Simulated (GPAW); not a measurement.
**Magnetic state of zigzag Fe chain, bond 2.597 A from several starts**

Aim: find out whether zigzag Fe chain, bond 2.597 A carries moments, and which collinear order costs least.

Method: PBE; plane waves with GPAW's PAW setups, scalar-relativistic, in GPAW 26.7.0.

Report form: the programs' logs are mostly left out.

**1. The structure**

The cell holds 2 atoms: 2 Fe. Cell: a = 12.000 Å, b = 12.000 Å, c = 3.116 Å, α = 90.0°, β = 90.0°, γ = 90.0°. model lattice. Vacuum lies along a and b. The structure's axis is c.

**2. Start 1: ferro ++**

The parallel start comes first: it fits the smallest cell, keeps the most symmetry and shows whether parallel moments form.

order1.py

```python
import json
import numpy as np
from ase import Atoms
from ase.parallel import paropen, parprint
from gpaw import GPAW

atoms = Atoms(['Fe', 'Fe'],
    cell=[[12.0, 0.0, 0.0],
         [0.0, 12.0, 0.0],
         [0.0, 0.0, 3.1164]],
    scaled_positions=[[0.41343333, 0.5, 0.0],
         [0.58656667, 0.5, 0.5]],
    pbc=True,
    magmoms=[2.8, 2.8])
atoms.calc = GPAW(mode={'name': 'pw', 'ecut': 550},
    xc='PBE',
    kpts={'size': (1, 1, 10), 'gamma': True},
    occupations={'name': 'fermi-dirac', 'width': 0.1},
    convergence={'density': 1e-05, 'energy': 1e-05},
    maxiter=200,
    symmetry={'tolerance': 1e-4},
    txt='order1.txt')
e = atoms.get_potential_energy(force_consistent=True)
res = {'free_energy': e, 'energy_sigma0': atoms.get_potential_energy(), 'fermi_energy': atoms.calc.get_fermi_level()}
res['moments'] = atoms.get_magnetic_moments().tolist()
res['total'] = atoms.get_magnetic_moment()
parprint('site moments (muB):', np.round(res['moments'], 3))
parprint(f"total moment: {res['total']:.3f} muB")
parprint(f'free energy: {e:.6f} eV')
atoms.calc.write('order1.gpw')
with paropen('results.json', 'w') as f:
    json.dump(res, f)
```

Started as:

```sh
> OMP_NUM_THREADS=1 python3 order1.py > order1.log
```

Elapsed: 60 s, on 1 MPI rank of Intel Xeon 6975P-C (Granite Rapids), shared host; peak memory 0.41 GiB.

Numbers from this step:

| Quantity | Value |
| --- | --- |
| magnetization | 6.825 μB |
| final state | ferromagnetic |
| largest moment | 3.093 μB |

After 19 cycles the largest moment stands at 3.09 μB.

**3. Start 2: antiferro +-**

Reversing part of the moments tests the sign of the couplings between them.

order2.py is the script of step 2 with these lines changed:

```diff
@@ -13,3 +13,3 @@
     pbc=True,
-    magmoms=[2.8, 2.8])
+    magmoms=[2.8, -2.8])
 atoms.calc = GPAW(mode={'name': 'pw', 'ecut': 550},
@@ -21,3 +21,3 @@
     symmetry={'tolerance': 1e-4},
-    txt='order1.txt')
+    txt='order2.txt')
 e = atoms.get_potential_energy(force_consistent=True)
@@ -29,3 +29,3 @@
 parprint(f'free energy: {e:.6f} eV')
-atoms.calc.write('order1.gpw')
+atoms.calc.write('order2.gpw')
 with paropen('results.json', 'w') as f:
```

Started as:

```sh
> OMP_NUM_THREADS=1 python3 order2.py > order2.log
```

Elapsed: 65 s, on 1 MPI rank; peak memory 0.4 GiB.

Read from the output:

```
magnetization  : 0 μB
final state    : antiferromagnetic
largest moment : 3.015 μB
```

It lies 385 meV a seeded atom over the first start, and its largest moment is 3.01 μB against 3.09 μB.

**4. Start 3: antiferro q=(0,0,1/2) +-+-**

An opposed order shows whether the pairs that it reverses prefer unlike signs.

The cell is doubled to 4 atoms to hold this order. Its mesh is chosen so that both cells sample the same points.

order3.py

```python
import json
import numpy as np
from ase import Atoms
from ase.parallel import paropen, parprint
from gpaw import GPAW

atoms = Atoms(['Fe', 'Fe', 'Fe', 'Fe'],
    cell=[[12.0, 0.0, 0.0],
         [0.0, 12.0, 0.0],
         [0.0, 0.0, 6.2328]],
    scaled_positions=[[0.41343333, 0.5, 0.0],
         [0.41343333, 0.5, 0.5],
         [0.58656667, 0.5, 0.25],
         [0.58656667, 0.5, 0.75]],
    pbc=True,
    magmoms=[2.8, -2.8, 2.8, -2.8])
atoms.calc = GPAW(mode={'name': 'pw', 'ecut': 550},
    xc='PBE',
    kpts={'size': (1, 1, 5), 'gamma': True},
    occupations={'name': 'fermi-dirac', 'width': 0.1},
    convergence={'density': 1e-05, 'energy': 1e-05},
    maxiter=200,
    symmetry={'tolerance': 1e-4},
    txt='order3.txt')
e = atoms.get_potential_energy(force_consistent=True)
res = {'free_energy': e, 'energy_sigma0': atoms.get_potential_energy(), 'fermi_energy': atoms.calc.get_fermi_level()}
res['moments'] = atoms.get_magnetic_moments().tolist()
res['total'] = atoms.get_magnetic_moment()
parprint('site moments (muB):', np.round(res['moments'], 3))
parprint(f"total moment: {res['total']:.3f} muB")
parprint(f'free energy: {e:.6f} eV')
atoms.calc.write('order3.gpw')
with paropen('results.json', 'w') as f:
    json.dump(res, f)
```

Started as:

```sh
> OMP_NUM_THREADS=1 python3 order3.py > order3.log
```

The job ended after 2.8 min (1 MPI rank; peak memory 0.69 GiB).

Spin moment in the augmentation sphere by atom:

```
atom  spin moment in the augmentation sphere (μB)
 Fe1                                         3.05
 Fe2                                        -3.05
 Fe3                                         3.05
 Fe4                                        -3.05
```

This step gave:

| Quantity | Value |
| --- | --- |
| magnetization | 0 μB |
| final state | antiferromagnetic |

It lies 234 meV a seeded atom over the first start, and its largest moment is 3.05 μB against 3.09 μB.

**5. Start 4: no spin polarisation**

A run without seeds gives the energy of the state without moments.

nospin.py

```python
import json
import numpy as np
from ase import Atoms
from ase.parallel import paropen, parprint
from gpaw import GPAW

atoms = Atoms(['Fe', 'Fe'],
    cell=[[12.0, 0.0, 0.0],
         [0.0, 12.0, 0.0],
         [0.0, 0.0, 3.1164]],
    scaled_positions=[[0.41343333, 0.5, 0.0],
         [0.58656667, 0.5, 0.5]],
    pbc=True)
atoms.calc = GPAW(mode={'name': 'pw', 'ecut': 550},
    xc='PBE',
    kpts={'size': (1, 1, 10), 'gamma': True},
    occupations={'name': 'fermi-dirac', 'width': 0.1},
    convergence={'density': 1e-05, 'energy': 1e-05},
    maxiter=200,
    symmetry={'tolerance': 1e-4},
    txt='nospin.txt')
e = atoms.get_potential_energy(force_consistent=True)
res = {'free_energy': e, 'energy_sigma0': atoms.get_potential_energy(), 'fermi_energy': atoms.calc.get_fermi_level()}
parprint(f'free energy: {e:.6f} eV')
atoms.calc.write('nospin.gpw')
with paropen('results.json', 'w') as f:
    json.dump(res, f)
```

Started as:

```sh
> OMP_NUM_THREADS=1 python3 nospin.py > nospin.log
```

The job ended after 26 s (1 MPI rank; peak memory 0.29 GiB).

This step gave:

| Property | Result |
| --- | --- |
| final state | non-magnetic (no spin polarisation) |

It lies 1615 meV a seeded atom over the first start.

**6. The states side by side**

These are free energies at a smearing of 0.1 eV, so its entropy term is in the differences. They are divided by the number of seeded atoms, so that cells of unlike size compare. Wavevectors q in the names are fractions of the reciprocal vectors of the first run's cell.

Orders:

```
                     start        final state  typed order kept  energy over the lowest (meV a seeded atom)  largest site moment (μB)  net moment (μB a primitive cell)  mesh matched  CPU time (s)
                  ferro ++      ferromagnetic               yes                                           0                     3.093                             6.825           yes         59.56
              antiferro +-  antiferromagnetic               yes                                       384.7                     3.015                                 0           yes         65.23
antiferro q=(0,0,1/2) +-+-  antiferromagnetic               yes                                       233.6                     3.047                                 0           yes         165.7
      no spin polarisation       non-magnetic                 -                                        1615                         0                                 0           yes         25.78
```

**7. What came out**

```json
{"lowest state found": "ferromagnetic (typed ferro ++)", "largest site moment": "3.09 μB", "next state": "antiferromagnetic, 234 meV a seeded atom higher", "energy gained by spin polarisation": "1615 meV a seeded atom"}
```

In words: The lowest state found is ferromagnetic, reached from the start ferro ++, with moments up to 3.09 μB. The next state costs 234 meV a seeded atom. Only 4 starts are shown; other collinear patterns, canted and longer-period orders are not.

[Logs and program files are shortened in this print: banners, set-up blocks, solver, clock and traceback lines can be left out without a mark of their own.]

[Logs are printed without paths, hosts, clocks, repeated set-up lines and the standing remarks that a program may print on its own settings, such as how far it seeks lower states.]

[Hosts, paths, dates, database ids (printed as entryN), source tags and the programs' standing remarks are cut or masked in the printed files.]

[Where a cell is said to come from a database of computed structures, the database is the Materials Project.]
